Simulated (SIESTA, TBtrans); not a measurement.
**biphenyldithiolate between adatoms on two Al(111) faces, 3 x 3 cell: electron transport, first of a series**

Aim: the trend of the conductance over a series that starts from biphenyldithiolate between adatoms on two Al(111) faces, 3 x 3 cell. The current runs along the third cell vector; the first and last atoms are layers of the leads.

Calculated with SIESTA 5.4.2 and TBtrans 5.4.2; PBE, numerical atomic orbitals (DZP), PseudoDojo norm-conserving files converted to PSML; Green functions with half-infinite leads, in the first sound run; inputs show where later runs differ.

### 1. The starting structure

The cell holds 96 atoms: 74 Al, 2 S, 12 C and 8 H. Cell: a = 8.570 Å, b = 8.570 Å, c = 33.064 Å, α = 90.0°, β = 90.0°, γ = 60.0°. Regions: left electrode layer, 27 atoms (27 Al); scattering region, 42 atoms (20 Al, 2 S, 12 C and 8 H); right electrode layer, 27 atoms (27 Al). The structure's axis is c.

### 2. The electrode

First the electrode alone: a periodic run of one principal layer, saved for the self-energies. Its Fermi level is the reference for all that follows.

File ELEC.fdf:

```
SystemLabel ELEC
NumberOfAtoms 27
NumberOfSpecies 4
%block ChemicalSpeciesLabel
  1 13 Al
  2 16 S
  3 6 C
  4 1 H
%endblock ChemicalSpeciesLabel
LatticeConstant 1.0 Ang
%block LatticeVectors
  8.570134 0.000000 0.000000
  4.285067 7.421954 0.000000
  0.000000 0.000000 6.997485
%endblock LatticeVectors
AtomicCoordinatesFormat Ang
%block AtomicCoordinatesAndAtomicSpecies
  0.000000 0.000000 1.166248 1
  1.428356 2.473985 1.166248 1
  2.856711 4.947969 1.166248 1
  2.856711 0.000000 1.166248 1
  4.285067 2.473985 1.166248 1
  5.713423 4.947969 1.166248 1
  5.713423 0.000000 1.166248 1
  7.141778 2.473985 1.166248 1
  8.570134 4.947969 1.166248 1
  1.428356 0.824662 3.498743 1
  2.856711 3.298646 3.498743 1
  4.285067 5.772631 3.498743 1
  4.285067 0.824662 3.498743 1
  5.713423 3.298646 3.498743 1
  7.141778 5.772631 3.498743 1
  7.141778 0.824662 3.498743 1
  8.570134 3.298646 3.498743 1
  9.998490 5.772631 3.498743 1
  2.856711 1.649323 5.831238 1
  4.285067 4.123308 5.831238 1
  5.713423 6.597292 5.831238 1
  5.713423 1.649323 5.831238 1
  7.141778 4.123308 5.831238 1
  8.570134 6.597292 5.831238 1
  8.570134 1.649323 5.831238 1
  9.998490 4.123308 5.831238 1
  11.426846 6.597292 5.831238 1
%endblock AtomicCoordinatesAndAtomicSpecies
XC.Functional GGA
XC.Authors PBE
PAO.BasisSize DZP
PAO.EnergyShift 0.01 Ry
PAO.SplitNorm 0.15
Mesh.Cutoff 250 Ry
ElectronicTemperature 300 K
Spin non-polarized
MaxSCFIterations 200
SCF.MustConverge true
SCF.DM.Tolerance 0.0001
SCF.H.Tolerance 0.001 eV
SCF.Mixer.Method Pulay
SCF.Mixer.Weight 0.05
SCF.Mixer.History 10
WriteMullikenPop 1
%block kgrid.MonkhorstPack
  4 0 0 0.0
  0 4 0 0.0
  0 0 14 0.0
%endblock kgrid.MonkhorstPack
Diag.ParallelOverK true
TS.HS.Save true
TS.DE.Save true
```

On the command line:

```bash
$ OMP_NUM_THREADS=1 mpirun -n 4 siesta ELEC.fdf > s0.lead.out
```

Log:

```text
[set-up: chosen lines alone; mixer, timer, moment and ruler lines and repeats of a warning are left out throughout]
                           *  WELCOME TO SIESTA  *
reinit: Reading from file ELEC.fdf
reinit: System Label: ELEC
%block PAO.Basis                 # Define Basis set
# WARNING: This information might be incomplete!
Al                    2                    # Species label, number of l-shells
 n=3   0   2                         # n, l, Nzeta
   6.130      4.449
   1.000      1.000
 n=3   1   2 P   1                   # n, l, Nzeta, Polarization, NzetaPol
   7.969      5.883
   1.000      1.000
S                     2                    # Species label, number of l-shells
 n=3   0   2                         # n, l, Nzeta
   4.449      3.085
   1.000      1.000
 n=3   1   2 P   1                   # n, l, Nzeta, Polarization, NzetaPol
   5.501      3.851
   1.000      1.000
C                     2                    # Species label, number of l-shells
 n=2   0   2                         # n, l, Nzeta
   4.484      3.048
   1.000      1.000
 n=2   1   2 P   1                   # n, l, Nzeta, Polarization, NzetaPol
   5.436      3.692
   1.000      1.000
H                     1                    # Species label, number of l-shells
 n=1   0   2 P   1                   # n, l, Nzeta, Polarization, NzetaPol
   5.233      3.529
   1.000      1.000
%endblock PAO.Basis
siesta: System type = bulk
initatomlists: Number of atoms, orbitals, and projectors:     27   351   486
redata: Spin configuration                          = none
redata: Mesh Cutoff                                 =   250.0000 Ry
redata: Max. number of SCF Iter                     =      200
Total number of electrons:    81.000000
siesta: k-grid: Number of k-points = 124
Attempting to read DM from file... Failed...
InitMesh: MESH = 72 x 72 x 72 = 373248
InitMesh: Mesh cutoff (required, used) =   250.000   260.094 Ry
[...]
iscf     Eharris(eV)        E_KS(eV)     FreeEng(eV)     dDmax    Ef(eV) dHmax(eV)
   scf:    1    -1623.557224    -1700.601497    -1700.622582  1.646963 -4.659080  0.067453
   scf:    2    -1700.607585    -1700.604543    -1700.625588  0.001815 -4.660932  0.063900
   scf:    3    -1700.657862    -1700.631832    -1700.652139  0.031137 -4.695074  0.000674
   scf:    4    -1700.631819    -1700.631825    -1700.652141  0.000165 -4.694970  0.000379
   scf:    5    -1700.631820    -1700.631823    -1700.652142  0.000047 -4.695110  0.000053
SCF Convergence by DM+H criterion
max |DM_out - DM_in|         :     0.0000470320
max |H_out - H_in|      (eV) :     0.0000531692
SCF cycle converged after 5 iterations
[...]
siesta: E_KS(eV) =            -1700.6318
[...]
Max    0.000020    constrained
[...]
siesta: Final energy (eV):
siesta:  Band Struct. =    -738.589939
siesta:       Kinetic =     623.698105
siesta:       Hartree =       2.572968
siesta:         Edftu =       0.000000
siesta:       Eso     =       0.000000
siesta:    Ext. field =       0.000000
siesta:         Exch. =    -678.905535
siesta:         Corr. =    -116.845313
siesta:     Bulk bias =       0.000000
siesta:   Exch.-corr. =    -795.750847
siesta:  Ion-electron =    -570.476854
siesta:       Ion-ion =    -960.675194
siesta:       Ekinion =       0.000000
siesta: D3 dispersion =       0.000000
siesta:         Total =   -1700.631823
siesta:         Fermi =      -4.695110
[...]
WARNING: BASIS_ENTHALPY and BASIS_HARRIS_ENTHALPY files are deprecated. They will be removed in future releases.
[...]
Mulliken Atomic Populations:
Atom #   charge [q] valence [e]  Species
     1     0.000001    2.999999  Al
     2    -0.000001    3.000001  Al
     3    -0.000001    3.000001  Al
     4     0.000002    2.999998  Al
     5    -0.000000    3.000000  Al
     6    -0.000001    3.000001  Al
     7     0.000002    2.999998  Al
     8    -0.000001    3.000001  Al
     9     0.000000    3.000000  Al
    10     0.000000    3.000000  Al
    11    -0.000001    3.000001  Al
    12     0.000000    3.000000  Al
    13     0.000001    2.999999  Al
    14    -0.000001    3.000001  Al
    15     0.000000    3.000000  Al
    16     0.000001    2.999999  Al
    17    -0.000001    3.000001  Al
    18     0.000001    2.999999  Al
    19     0.000000    3.000000  Al
    20    -0.000002    3.000002  Al
    21    -0.000000    3.000000  Al
    22     0.000000    3.000000  Al
    23    -0.000001    3.000001  Al
    24     0.000002    2.999998  Al
    25     0.000000    3.000000  Al
    26    -0.000001    3.000001  Al
    27     0.000000    3.000000  Al
--------------------
 Total    -0.000000
[...]
Job completed
Job completed
```

Wall time 68 s (4 MPI ranks of Arm Neoverse V1, shared host); peak memory 1.5 GiB.

Numbers from this step:

| Quantity | Value |
| --- | --- |
| free energy | -1700.6521 eV |
| Fermi energy | -4.695 eV |
| orbitals | 351 |
| largest coupling past the next principal layer | 1.08e-7 eV |

SIESTA lists orbital radii in bohr. The longest on the lead's atoms, 7.97 bohr, is 4.22 Å, so two such orbitals overlap up to 8.43 Å; the nearest atoms of layers two apart are 9.47 Å apart. The projectors of the pseudopotentials let the Hamiltonian reach a little farther than the overlap.

A principal layer may touch only the next one. The stored Hamiltonian's elements past the next layer are 1.1e-7 eV at most, small enough to leave out.

### 3. The junction at zero bias, case twist 0°

This step: PBE, numerical atomic orbitals (DZP), PseudoDojo norm-conserving files converted to PSML; periodic run of the junction (SIESTA 5.4.2).

The junction runs as a periodic cell, and its Hamiltonian is saved for the transmission.

File DEV.fdf:

```
SystemLabel DEV
NumberOfAtoms 96
NumberOfSpecies 4
%block ChemicalSpeciesLabel
  1 13 Al
  2 16 S
  3 6 C
  4 1 H
%endblock ChemicalSpeciesLabel
LatticeConstant 1.0 Ang
%block LatticeVectors
  8.570134 0.000000 0.000000
  4.285067 7.421954 0.000000
  0.000000 0.000000 33.063590
%endblock LatticeVectors
AtomicCoordinatesFormat Ang
%block AtomicCoordinatesAndAtomicSpecies
  0.000000 0.000000 1.166248 1
  1.428356 2.473985 1.166248 1
  2.856711 4.947969 1.166248 1
  2.856711 0.000000 1.166248 1
  4.285067 2.473985 1.166248 1
  5.713423 4.947969 1.166248 1
  5.713423 0.000000 1.166248 1
  7.141778 2.473985 1.166248 1
  8.570134 4.947969 1.166248 1
  1.428356 0.824662 3.498743 1
  2.856711 3.298646 3.498743 1
  4.285067 5.772631 3.498743 1
  4.285067 0.824662 3.498743 1
  5.713423 3.298646 3.498743 1
  7.141778 5.772631 3.498743 1
  7.141778 0.824662 3.498743 1
  8.570134 3.298646 3.498743 1
  9.998490 5.772631 3.498743 1
  2.856711 1.649323 5.831238 1
  4.285067 4.123308 5.831238 1
  5.713423 6.597292 5.831238 1
  5.713423 1.649323 5.831238 1
  7.141778 4.123308 5.831238 1
  8.570134 6.597292 5.831238 1
  8.570134 1.649323 5.831238 1
  9.998490 4.123308 5.831238 1
  11.426846 6.597292 5.831238 1
  4.285067 2.473985 7.930483 1
  2.302064 2.697928 8.856428 2
  2.319905 2.692774 10.634608 3
[... 60 atom lines left out ...]
  5.713423 1.649323 31.897343 1
  7.141778 4.123308 31.897343 1
  8.570134 6.597292 31.897343 1
  8.570134 1.649323 31.897343 1
  9.998490 4.123308 31.897343 1
  11.426846 6.597292 31.897343 1
%endblock AtomicCoordinatesAndAtomicSpecies
XC.Functional GGA
XC.Authors PBE
PAO.BasisSize DZP
PAO.EnergyShift 0.01 Ry
PAO.SplitNorm 0.15
Mesh.Cutoff 250 Ry
ElectronicTemperature 300 K
Spin non-polarized
MaxSCFIterations 200
SCF.MustConverge true
SCF.DM.Tolerance 0.0001
SCF.H.Tolerance 0.001 eV
SCF.Mixer.Method Pulay
SCF.Mixer.Weight 0.05
SCF.Mixer.History 10
WriteMullikenPop 1
%block kgrid.MonkhorstPack
  4 0 0 0.0
  0 4 0 0.0
  0 0 2 0.0
%endblock kgrid.MonkhorstPack
%block TS.Elecs
  Left
  Right
%endblock TS.Elecs
%block TS.Elec.Left
  HS ELEC.TSHS
  chemical-potential Left
  semi-inf-direction -A3
  electrode-position 1
  bulk false
  Eta 0.0001 eV
  Out-of-core true
  tbt.Out-of-core false
%endblock TS.Elec.Left
%block TS.Elec.Right
  HS ELEC.TSHS
  chemical-potential Right
  semi-inf-direction +A3
  electrode-position end -1
  bulk false
  Eta 0.0001 eV
  Out-of-core true
  tbt.Out-of-core false
%endblock TS.Elec.Right
%block TS.ChemPots
  Left
  Right
%endblock TS.ChemPots
%block TS.ChemPot.Left
  mu V/2
  contour.eq
    begin
      C-Left
      T-Left
    end
%endblock TS.ChemPot.Left
%block TS.Contour.C-Left
  part circle
  from -40.0 eV + V/2 to -10 kT + V/2
  points 25
  method g-legendre
%endblock TS.Contour.C-Left
%block TS.Contour.T-Left
  part tail
  from prev to inf
  points 10
  method g-fermi
%endblock TS.Contour.T-Left
%block TS.ChemPot.Right
  mu -V/2
  contour.eq
    begin
      C-Right
      T-Right
    end
%endblock TS.ChemPot.Right
%block TS.Contour.C-Right
  part circle
  from -40.0 eV - V/2 to -10 kT - V/2
  points 25
  method g-legendre
%endblock TS.Contour.C-Right
%block TS.Contour.T-Right
  part tail
  from prev to inf
  points 10
  method g-fermi
%endblock TS.Contour.T-Right
TS.Elecs.Neglect.Principal true
TS.Contours.Eq.Pole 2.5 eV
%block TS.Contours.nEq
  neq
%endblock TS.Contours.nEq
%block TS.Contour.nEq.neq
  part line
  from -|V|/2 - 5 kT to |V|/2 + 5 kT
  delta 0.02 eV
  method mid-rule
%endblock TS.Contour.nEq.neq
SaveElectrostaticPotential true
DM.UseSaveDM true
SolutionMethod diagon
TS.HS.Save true
```

On the command line:

```bash
$ OMP_NUM_THREADS=1 mpirun -n 4 siesta DEV.fdf > s0.scf0.out
```

Log:

```text
[set-up: chosen lines alone; mixer, timer, moment and ruler lines and repeats of a warning are left out throughout]
                           *  WELCOME TO SIESTA  *
reinit: Reading from file DEV.fdf
reinit: System Label: DEV
# WARNING: This information might be incomplete!
siesta: System type = bulk
initatomlists: Number of atoms, orbitals, and projectors:     96  1184  1504
redata: Spin configuration                          = none
redata: Mesh Cutoff                                 =   250.0000 Ry
redata: Max. number of SCF Iter                     =      200
Total number of electrons:   290.000000
siesta: k-grid: Number of k-points = 23
Attempting to read DM from file... Failed...
InitMesh: MESH = 72 x 72 x 320 = 1658880
InitMesh: Mesh cutoff (required, used) =   250.000   258.882 Ry
[...]
iscf     Eharris(eV)        E_KS(eV)     FreeEng(eV)     dDmax    Ef(eV) dHmax(eV)
   scf:    1    -7113.999012    -7324.062972    -7324.133116  1.919082 -4.585030 10.219276
   scf:    2    -7255.806746    -7318.905421    -7318.992202  0.078208 -4.409035 14.302468
   scf:    3    -7339.240452    -7338.329612    -7338.402223  0.034447 -4.488628  5.283049
   scf:    4    -7338.885004    -7339.053290    -7339.126097  0.019348 -4.476401  5.663897
   scf:    5    -7340.144855    -7339.934207    -7340.007353  0.010435 -4.473481  4.773128
   scf:    6    -7341.703429    -7341.537898    -7341.616500  0.059281 -4.510077  1.026034
   scf:    7    -7341.547037    -7341.669713    -7341.749072  0.005994 -4.488858  0.953977
   scf:    8    -7341.268901    -7341.652491    -7341.731102  0.008913 -4.467389  1.368842
   scf:    9    -7341.804650    -7341.735204    -7341.814436  0.008961 -4.440195  1.048516
   scf:   10    -7341.802540    -7341.832387    -7341.912791  0.007981 -4.413784  0.208857
   scf:   11    -7341.843001    -7341.840694    -7341.920645  0.002630 -4.399746  0.125482
   scf:   12    -7341.843134    -7341.842309    -7341.922242  0.001492 -4.403733  0.064856
   scf:   13    -7341.843855    -7341.843139    -7341.923045  0.000705 -4.403633  0.035125
   scf:   14    -7341.843855    -7341.843519    -7341.923442  0.000685 -4.403344  0.014441
   scf:   15    -7341.843638    -7341.843581    -7341.923507  0.000148 -4.403143  0.014825
   scf:   16    -7341.843822    -7341.843709    -7341.923652  0.000492 -4.403050  0.005863
   scf:   17    -7341.843748    -7341.843729    -7341.923679  0.000154 -4.402982  0.004025
   scf:   18    -7341.843774    -7341.843753    -7341.923715  0.000305 -4.402874  0.002668
   scf:   19    -7341.843760    -7341.843757    -7341.923720  0.000072 -4.402900  0.002155
   scf:   20    -7341.843757    -7341.843757    -7341.923725  0.000093 -4.402982  0.001347
   scf:   21    -7341.843754    -7341.843756    -7341.923726  0.000037 -4.402986  0.001083
   scf:   22    -7341.843756    -7341.843756    -7341.923730  0.000151 -4.402871  0.000446
   scf:   23    -7341.843754    -7341.843755    -7341.923730  0.000022 -4.402878  0.000375
SCF Convergence by DM+H criterion
max |DM_out - DM_in|         :     0.0000222101
max |H_out - H_in|      (eV) :     0.0003753902
SCF cycle converged after 23 iterations
[...]
siesta: E_KS(eV) =            -7341.8438
[...]
Max    1.093384    constrained
[...]
[... cut ...]
[...]
siesta: Final energy (eV):
siesta:  Band Struct. =   -2785.173498
siesta:       Kinetic =    3347.029909
siesta:       Hartree =   12155.863214
siesta:         Edftu =       0.000000
siesta:       Eso     =       0.000000
siesta:    Ext. field =       0.000000
siesta:         Exch. =   -2714.032630
siesta:         Corr. =    -394.402091
siesta:     Bulk bias =       0.000000
siesta:   Exch.-corr. =   -3108.434720
siesta:  Ion-electron =  -27259.462356
siesta:       Ion-ion =    7523.160199
siesta:       Ekinion =       0.000000
siesta: D3 dispersion =       0.000000
siesta:         Total =   -7341.843755
siesta:         Fermi =      -4.402878
[...]
WARNING: BASIS_ENTHALPY and BASIS_HARRIS_ENTHALPY files are deprecated. They will be removed in future releases.
[...]
dhscf: Vacuum level (max, mean) =   -0.387086   -0.610425 eV
[...]
Job completed
Job completed
```

It took 20 min on 4 MPI ranks; peak memory 2.4 GiB.

This step gave:

* free energy: -7341.9237 eV
* Fermi energy: -4.403 eV
* orbitals: 1184

This run is periodic; the leads' self-energies come in only at the next step. The largest force on an atom between the electrode layers is 1.1 eV/Å, so this geometry lies well off its minimum at this level.

[end of part 1 of 3]

[Logs are printed without paths, hosts, clocks, repeated set-up lines and the standing remarks that a program may print on its own settings, such as how far it seeks lower states.]

[Hosts, paths, dates, database ids (printed as entryN), source tags and the programs' standing remarks are cut or masked in the printed files.]

[The hand estimate by Mott's formula is printed only where it lies within 25 % of the full integral.]
